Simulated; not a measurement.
The compound is VSe2 (1H sheet).

The cell holds 3 atoms: 1 V and 2 Se. Cell: a = 3.323 Å, b = 3.323 Å, c = 30.368 Å, α = 90.0°, β = 90.0°, γ = 120.0°. Vacuum lies along c.

```
V Se
1.0
    -2.87796    1.66159    0.00000
     0.00000   -3.32318    0.00000
     0.00000    0.00000   30.36808
V Se
1 2
Direct
  0.00000 0.00000 0.31210
  0.33333 0.66667 0.36449
  0.33333 0.66667 0.25971
```

The structure was relaxed with PBE. The structure was generated from a model, not taken from a measurement. The runs that relaxed it are not among those shown. The program's search for lower electronic states was switched off, so nothing shows that the state found is the lowest. PAW set soft_2, made with PBE.

A constrained-RPA run (non-magnetic PBE; V d, bands v1 to c4, 6×6×1 mesh, medium accuracy) builds 5 functions on bands 3.8 eV wide, with 1.0 electrons in the window. The bare on-site interaction is 12.4 eV and the bare J 0.39 eV.

Question: Estimate U, U′ and J.

On the V d shell, U = 2.16 eV (17 % of the bare value), U′ = 1.62 eV, J = 0.25 eV.

The parent state is non-magnetic and the interaction static (zero frequency); U depends on the window and the orbitals, so it belongs to this model alone.

The run (SCF and constrained RPA, PBE, VSe2, 3 atoms, k-mesh 12×12×1, cutoff 420 eV, screening k-mesh 6×6×1) took 4.6 min on 4 threads of Arm Neoverse V1, shared host.

[Paths, hosts, dates, memory and timing lines, banners, echoed tables and standing remarks are left out of the program output.]

[Logs are printed without paths, hosts, clocks, repeated set-up lines and the standing remarks that a program may print on its own settings, such as how far it seeks lower states.]

[Runs of the session that timed out or met a known fault of the program may be left out.]

[Hosts, paths, dates, database ids (printed as entryN), source tags and the programs' standing remarks are cut or masked in the printed files.]
